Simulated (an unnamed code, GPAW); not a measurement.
# A 7-layer slab of Cr(110): work function by functional and basis

How far do functional and basis move the work function of a 7-layer slab of Cr(110)?

Method: unnamed-code plane waves; slab in vacuum with a dipole correction, relaxation, in the first sound run; inputs show where later runs differ, in GPAW 26.7.0 and the unnamed code.

Most raw output is cut from this account.

### Step 1. The starting structure

The cell holds 7 atoms: 7 Cr. Cell: a = 2.494 Å, b = 2.494 Å, c = 28.219 Å, α = 90.0°, β = 90.0°, γ = 70.5°. Vacuum lies along c.

### Step 2. Relaxation

The atoms are relaxed first, since the surface dipole, and with it the work function, follows the positions of the outer layers. The lowest 3 atoms are held at bulk positions and keep their forces.

The input, input.yaml:

```yaml
crystal:
  lattice:
    - [2.0364675298, -1.44, 0.0]
    - [2.0364675298, 1.44, 0.0]
    - [0.0, 0.0, 28.2188051789]
  atoms:
    - { symbol: Cr, position: [0.0, 0.0, 0.2834988919] }
    - { symbol: Cr, position: [0.5, 0.5, 0.355665928] }
    - { symbol: Cr, position: [0.0, 0.0, 0.427832964] }
    - { symbol: Cr, position: [0.5, 0.5, 0.5] }
    - { symbol: Cr, position: [0.0, 0.0, 0.572167036] }
    - { symbol: Cr, position: [0.5, 0.5, 0.644334072] }
    - { symbol: Cr, position: [0.0, 0.0, 0.7165011081] }
kpoints:
  mp_grid: { grid: [13, 13, 1] }
hamiltonian:
  xc: pbe
scf:
  occupations: { method: fermi_dirac, width: 0.1 }
efield:
  axis: 3
  dipole_correction: true
  ramp_width: 0.05
relax:
  f_tol: 0.02
  max_steps: 60
  constraints: [{ sites: [0, 1, 2] }]
output:
  write_potential: true
  write_density: true
  volumetric_format: npy
```

On the command line:

```
$ dft run input.yaml --threads 4 --pin off --max-ram 8192MiB --backend cpu --events-out ev --progress --plain --runs-dir out
```

Elapsed: 62 s, on 4 threads of Arm Neoverse V2, shared host; peak memory 0.78 GiB; 4.1 min of CPU time.

This run has no spin polarisation, although Cr can carry a moment.

Step by step:

```
step  energy less that of the first step (eV)  largest force component (eV/Å)
   1                                   0.0000                          0.7252
   2                                  -0.0565                          0.3439
   3                                  -0.0688                          0.0157
   4                                  -0.0688                          0.0157
```

Forces are held to the 4 operations that the run works with; a distortion that breaks them can't arise in this run.

The atoms that moved most (Å):

```
atom     dx     dy      dz  length
 Cr7  0.000  0.000  -0.252   0.252
 Cr6  0.000  0.000  -0.114   0.114
 Cr5  0.000  0.000  -0.088   0.088
 Cr4  0.000  0.000  -0.048   0.048
```

Numbers from this step:

| Item | Value |
| --- | --- |
| free energy | -23641.8154 eV |
| smearing term TS | 0.2172 eV |
| symmetry operations | 4 |
| upper work function | 4.744 eV |
| lower work function | 4.874 eV |
| dipole along the normal | 0.004228 e·Å |
| dipole field | 0.004623 V/Å |
| vacuum level above | 11.91 eV |
| vacuum level below | 12.04 eV |

The electrostatic potential energy of an electron (with the applied field's), less the Fermi level, planar mean oscillates, so the rows of the table below give means over windows of 2.06 Å about each position, cut where the curve ends. Its maxima inside the range that stand out by 2 % of the span (Å: eV): 9.0: -2.04, 11.0: -2.05, 13.1: -2.48, 15.0: -2.61, 17.0: -2.33, 19.0: -3.74. Its minima: 7.9: -16.1, 10.0: -16.5, 12.1: -16.5, 14.1: -16.4, 16.0: -16.4, 18.1: -16.6, 20.0: -16.2.

The electrostatic potential energy of an electron (with the applied field's), less the Fermi level, planar mean by z; means over each step:

z (Å), electrostatic potential energy of an electron (with the applied field's), less the Fermi level, planar mean (eV) and a bar from the least value:
```
     1.03        4.9 ##############################
     3.09        4.9 ##############################
     5.15        4.7 ##############################
     7.21       -5.4 ##########
     9.27       -9.9 #
    11.33      -10.0 #
    13.39      -10.3 
    15.45      -10.2 #
    17.51      -10.2 #
    19.57      -10.5 
    21.63        2.3 #########################
    23.69        4.7 ##############################
    25.75        4.7 ##############################
    27.81        4.8 ##############################
```

The valence density, planar mean oscillates, so the rows of the table below give means over windows of 2.06 Å about each position, cut where the curve ends. Its maxima inside the range that stand out by 2 % of the span (Å: e/Å³): 7.9: 2.57, 10.0: 2.58, 12.1: 2.60, 14.1: 2.58, 16.0: 2.59, 18.1: 2.60, 20.0: 2.61. Its minima: 9.0: 0.324, 11.0: 0.321, 13.1: 0.340, 15.0: 0.341, 17.0: 0.329, 19.0: 0.385.

Table of valence density, planar mean by z; means over each step:

z (Å), valence density, planar mean (e/Å³) and a bar:
```
     3.09       0.00 
     5.15       0.00 
     7.21       0.85 #####################
     9.27       1.18 #############################
    11.33       1.18 #############################
    13.39       1.22 ##############################
    15.45       1.20 ##############################
    17.51       1.19 #############################
    19.57       1.22 ##############################
    21.63       0.08 ##
    23.69       0.00 
    25.75       0.00
```

The relaxation lowered the energy of the cell by 0.0688 eV.

### Step 3. The slab's potential

With the geometry fixed, the planar mean of the potential gives the vacuum level on each side.

This step: GPAW, PAW setups; slab in vacuum (GPAW 26.7.0).

The input, run.py:

```python
import json
import numpy as np
from ase import Atoms
from gpaw import GPAW, PW

slab = Atoms(
    ['Cr', 'Cr', 'Cr', 'Cr', 'Cr', 'Cr', 'Cr'],
    positions=[
        [0.00000, 0.00000, 8.00000],
        [2.03647, 0.00000, 10.03647],
        [0.00000, 0.00000, 12.07294],
        [2.03647, 0.00000, 14.06110],
        [-0.00000, -0.00000, 16.05807],
        [2.03647, 0.00000, 18.06826],
        [-0.00000, -0.00000, 19.96640]],
    cell=[[2.03647, -1.44, 0.0], [2.03647, 1.44, 0.0], [0.0, 0.0, 28.21881]],
    pbc=[True, True, False])

slab.calc = GPAW(mode=PW(400), xc='PBE', kpts={'size': (13, 13, 1), 'gamma': True},
                 occupations={'name': 'fermi-dirac', 'width': 0.1}, nbands='160%',
                 convergence={'density': 1e-05}, maxiter=200,
                 poissonsolver={'dipolelayer': 'xy'},
                 symmetry={'tolerance': 1e-3}, txt='slab.txt')
result = {}
energy = slab.get_potential_energy()
fermi = slab.calc.get_fermi_level()
v = slab.calc.get_electrostatic_potential().mean((0, 1)) - fermi
n = slab.calc.get_pseudo_density().mean((0, 1))
L = slab.cell[2, 2]
z = np.arange(len(v)) * L / len(v)
low, high = slab.positions[:, 2].min(), slab.positions[:, 2].max()
below, above = np.interp([low - 5.8, high + 5.8], z, v)
slopes = [np.interp(x, z, np.gradient(v, z)) for x in (low - 5.8, high + 5.8)]
eps = np.array([[slab.calc.get_eigenvalues(k, s) for k in range(len(slab.calc.get_ibz_k_points()))]
                for s in range(slab.calc.get_number_of_spins())]) - fermi
top, bottom = eps[eps < 0].max(), eps[eps > 0].min()
dipole = slab.get_dipole_moment()[2]
print(f'energy {energy:.4f} eV, Fermi level {fermi:.4f} eV, dipole {dipole:.5f} e A')
print(f'potential 5.8 A off the faces, from the Fermi level: lower {below:.4f} eV, upper {above:.4f} eV')
print(f'slope of the potential there: lower {slopes[0]:.5f}, upper {slopes[1]:.5f} eV/A')
print(f'nearest levels on the mesh: {top:.4f} and {bottom:.4f} eV')
print('magnetic moment', round(slab.get_magnetic_moment(), 3))
result.update(energy=energy, fermi=fermi, dipole=dipole, below=below, above=above, slopes=slopes, edges=[top, bottom],
              z=z.tolist(), v=v.tolist(), n=n.tolist(), positions=slab.positions.tolist(),
              forces=slab.get_forces(apply_constraint=False).tolist(), moments=slab.get_magnetic_moments().tolist())
json.dump(result, open('result.json', 'w'))
```

On the command line:

```
$ OMP_NUM_THREADS=1 OPENBLAS_NUM_THREADS=1 python run.py
```

Numbers from this step:

```yaml
dipole_along_the_normal: 0.005347 e·Å
levels_nearest_the_fermi_level_on_the_mesh: -0.001569, 4.84e-4 eV from the Fermi level
upper_work_function: 4.711 eV
lower_work_function: 4.842 eV
```

The electrostatic potential energy of an electron (without an applied field's), less the Fermi level, planar mean oscillates, so the rows of the table below give means over windows of 1.99 Å about each position, cut where the curve ends. Its maxima inside the range that stand out by 2 % of the span (Å: eV): 9.0: -1.85, 11.1: -1.92, 13.1: -2.32, 15.1: -2.24, 17.0: -2.22, 19.0: -3.25. Its minima: 8.0: -21.8, 10.0: -22.4, 12.1: -22.1, 14.1: -22.1, 16.1: -22.2, 18.1: -22.4, 20.0: -22.0.

The electrostatic potential energy of an electron (without an applied field's), less the Fermi level, planar mean by z; means over each step:

```
z (Å)  electrostatic potential energy of an electron (without an applied field's), less the Fermi level, planar mean (eV)
 0.99                                                                                                                4.84
 2.98                                                                                                                4.84
 4.97                                                                                                                4.75
 6.96                                                                                                               -3.28
 8.95                                                                                                               -10.5
10.94                                                                                                               -10.6
12.93                                                                                                               -11.1
14.92                                                                                                               -11.0
16.91                                                                                                               -10.9
18.90                                                                                                               -12.2
20.89                                                                                                               -4.74
22.88                                                                                                                4.60
24.87                                                                                                                4.71
26.86                                                                                                                4.71
```

The pseudo valence density, planar mean oscillates, so the rows of the table below give means over windows of 2.09 Å about each position, cut where the curve ends. Its maxima inside the range that stand out by 2 % of the span (Å: e/Å³): 7.9: 0.791, 10.0: 0.779, 12.1: 0.774, 14.0: 0.774, 16.1: 0.779, 18.0: 0.760, 20.1: 0.777. Its minima: 9.0: 0.317, 11.1: 0.315, 13.2: 0.341, 15.1: 0.330, 17.1: 0.328, 19.0: 0.372.

Pseudo valence density, planar mean against z; means over each step:

```
z (Å)  pseudo valence density, planar mean (e/Å³)
 3.13                                      3.7e-5
 5.22                                     0.00551
 7.31                                       0.358
 9.40                                       0.502
11.49                                       0.503
13.58                                       0.512
15.67                                       0.508
17.77                                       0.509
19.85                                       0.495
21.95                                      0.0333
24.03                                      2.5e-4
26.12                                      1.8e-6
```

Force by atom:

```
atom  x (eV/Å)  y (eV/Å)  z (eV/Å)   size
 Cr1     0.000     0.000     0.738  0.738
 Cr2     0.000     0.000    -0.474  0.474
 Cr3     0.000     0.000    -0.235  0.235
 Cr4     0.000     0.000     0.011  0.011
 Cr5     0.000     0.000    -0.020  0.020
 Cr6     0.000     0.000     0.040  0.040
 Cr7     0.000     0.000    -0.061  0.061
```

The potential is flat to 4.9e-4 eV/Å where it is read, so the vacuum is wide enough. The geometry is the other program's minimum; here the largest force on a free atom is 0.061 eV/Å.

### Step 4. Self-consistent run: xc = "vdW-DF2"

The same geometry under vdW-DF2, to see how far the functional moves the levels against the vacuum (the van der Waals functionals take revPBE setups).

Changes to run.py since step 3:

```diff
@@ -18,3 +18,3 @@
 
-slab.calc = GPAW(mode=PW(400), xc='PBE', kpts={'size': (13, 13, 1), 'gamma': True},
+slab.calc = GPAW(mode=PW(400), xc='vdW-DF2', kpts={'size': (13, 13, 1), 'gamma': True},
                  occupations={'name': 'fermi-dirac', 'width': 0.1}, nbands='160%',
```

Numbers from this step:

| Item | Value |
| --- | --- |
| dipole along the normal | 0.004932 e·Å |
| levels nearest the Fermi level on the mesh | -0.002073, 0.005134 eV from the Fermi level |
| upper work function | 4.978 eV |
| lower work function | 5.096 eV |

The electrostatic potential energy of an electron (without an applied field's), less the Fermi level, planar mean oscillates, so the rows of the table below give means over windows of 1.99 Å about each position, cut where the curve ends. Its maxima inside the range that stand out by 2 % of the span (Å: eV): 9.0: -2.09, 11.1: -2.16, 13.1: -2.56, 15.1: -2.48, 17.0: -2.46, 19.0: -3.47. Its minima: 8.0: -21.7, 10.0: -22.2, 12.1: -22.0, 14.1: -22.0, 16.1: -22.1, 18.1: -22.3, 20.0: -21.9.

Table of electrostatic potential energy of an electron (without an applied field's), less the Fermi level, planar mean by z; means over each step:

```
z (Å)  electrostatic potential energy of an electron (without an applied field's), less the Fermi level, planar mean (eV)
 0.99                                                                                                                5.09
 2.98                                                                                                                5.09
 4.97                                                                                                                4.97
 6.96                                                                                                               -3.22
 8.95                                                                                                               -10.6
10.94                                                                                                               -10.7
12.93                                                                                                               -11.2
14.92                                                                                                               -11.1
16.91                                                                                                               -11.0
18.90                                                                                                               -12.3
20.89                                                                                                               -4.68
22.88                                                                                                                4.83
24.87                                                                                                                4.98
26.86                                                                                                                4.98
```

The pseudo valence density, planar mean oscillates, so the rows of the table below give means over windows of 2.09 Å about each position, cut where the curve ends. Its maxima inside the range that stand out by 2 % of the span (Å: e/Å³): 7.9: 0.800, 10.0: 0.792, 12.1: 0.787, 14.0: 0.786, 16.1: 0.791, 18.0: 0.771, 20.1: 0.784. Its minima: 9.0: 0.309, 11.1: 0.307, 13.2: 0.333, 15.1: 0.322, 17.1: 0.320, 19.0: 0.363.

Table of pseudo valence density, planar mean by z; means over each step:

z (Å), pseudo valence density, planar mean (e/Å³) and a bar:
```
     3.13      0.000 
     5.22      0.006 
     7.31      0.359 #####################
     9.40      0.502 #############################
    11.49      0.503 #############################
    13.58      0.512 ##############################
    15.67      0.508 ##############################
    17.77      0.508 ##############################
    19.85      0.494 #############################
    21.95      0.033 ##
    24.03      0.000 
    26.12      0.000
```

Force by atom:

```
atom  x (eV/Å)  y (eV/Å)  z (eV/Å)   size
 Cr1     0.000     0.000     0.168  0.168
 Cr2     0.000     0.000    -0.467  0.467
 Cr3     0.000     0.000    -0.252  0.252
 Cr4     0.000     0.000     0.011  0.011
 Cr5     0.000     0.000    -0.020  0.020
 Cr6     0.000     0.000     0.019  0.019
 Cr7     0.000     0.000     0.541  0.541
```

The upper face's work function is 4.978 eV, against 4.711 eV in the first plane-wave PBE run at this geometry.

### Step 5. Self-consistent run: xc = "revPBE"

The same geometry under revPBE, to see how far the functional moves the levels against the vacuum.

Changes to run.py since step 4:

```diff
@@ -18,3 +18,3 @@
 
-slab.calc = GPAW(mode=PW(400), xc='vdW-DF2', kpts={'size': (13, 13, 1), 'gamma': True},
+slab.calc = GPAW(mode=PW(400), xc='revPBE', kpts={'size': (13, 13, 1), 'gamma': True},
                  occupations={'name': 'fermi-dirac', 'width': 0.1}, nbands='160%',
```

This step gave:

```
dipole along the normal                    : 0.005413 e·Å
levels nearest the Fermi level on the mesh : -0.01410, 2.42e-4 eV from the Fermi level
upper work function                        : 4.581 eV
lower work function                        : 4.714 eV
```

The electrostatic potential energy of an electron (without an applied field's), less the Fermi level, planar mean oscillates, so the rows of the table below give means over windows of 1.99 Å about each position, cut where the curve ends. Its maxima inside the range that stand out by 2 % of the span (Å: eV): 9.0: -1.94, 11.1: -2.01, 13.1: -2.41, 15.1: -2.32, 17.0: -2.30, 19.0: -3.34. Its minima: 8.0: -21.9, 10.0: -22.4, 12.1: -22.2, 14.1: -22.2, 16.1: -22.2, 18.1: -22.4, 20.0: -22.1.

Electrostatic potential energy of an electron (without an applied field's), less the Fermi level, planar mean against z; means over each step:

z (Å), electrostatic potential energy of an electron (without an applied field's), less the Fermi level, planar mean (eV) and a bar from the least value:
```
     0.99        4.7 ##############################
     2.98        4.7 ##############################
     4.97        4.6 ##############################
     6.96       -3.4 ################
     8.95      -10.6 ###
    10.94      -10.7 ###
    12.93      -11.2 ##
    14.92      -11.1 ##
    16.91      -11.0 ##
    18.90      -12.3 
    20.89       -4.8 #############
    22.88        4.5 ##############################
    24.87        4.6 ##############################
    26.86        4.6 ##############################
```

The upper face's work function is 4.581 eV, against 4.711 eV in the first plane-wave PBE run at this geometry.

### Step 6. Self-consistent run: xc = "RPBE"

The same geometry under RPBE, to see how far the functional moves the levels against the vacuum.

Changes to run.py since step 5:

```diff
@@ -18,3 +18,3 @@
 
-slab.calc = GPAW(mode=PW(400), xc='revPBE', kpts={'size': (13, 13, 1), 'gamma': True},
+slab.calc = GPAW(mode=PW(400), xc='RPBE', kpts={'size': (13, 13, 1), 'gamma': True},
                  occupations={'name': 'fermi-dirac', 'width': 0.1}, nbands='160%',
```

This step gave:

| Item | Value |
| --- | --- |
| dipole along the normal | 0.005401 e·Å |
| levels nearest the Fermi level on the mesh | -0.01223, 1.29e-4 eV from the Fermi level |
| upper work function | 4.561 eV |
| lower work function | 4.693 eV |

The electrostatic potential energy of an electron (without an applied field's), less the Fermi level, planar mean oscillates, so the rows of the table below give means over windows of 1.99 Å about each position, cut where the curve ends. Its maxima inside the range that stand out by 2 % of the span (Å: eV): 9.0: -1.97, 11.1: -2.04, 13.1: -2.44, 15.1: -2.35, 17.0: -2.33, 19.0: -3.37. Its minima: 8.0: -21.9, 10.0: -22.4, 12.1: -22.2, 14.1: -22.2, 16.1: -22.3, 18.1: -22.5, 20.0: -22.1.

Table of electrostatic potential energy of an electron (without an applied field's), less the Fermi level, planar mean by z; means over each step:

z (Å), electrostatic potential energy of an electron (without an applied field's), less the Fermi level, planar mean (eV) and a bar from the least value:
```
     0.99        4.7 ##############################
     2.98        4.7 ##############################
     4.97        4.6 ##############################
     6.96       -3.4 ################
     8.95      -10.6 ###
    10.94      -10.7 ###
    12.93      -11.2 ##
    14.92      -11.1 ##
    16.91      -11.0 ##
    18.90      -12.3 
    20.89       -4.9 #############
    22.88        4.4 ##############################
    24.87        4.6 ##############################
    26.86        4.6 ##############################
```

The upper face's work function is 4.561 eV, against 4.711 eV in the first plane-wave PBE run at this geometry.

(Part 1 of 2 ends here.)

[Logs are printed without paths, hosts, clocks, repeated set-up lines and the standing remarks that a program may print on its own settings, such as how far it seeks lower states.]

[Hosts, paths, dates, database ids (printed as entryN), source tags and the programs' standing remarks are cut or masked in the printed files.]
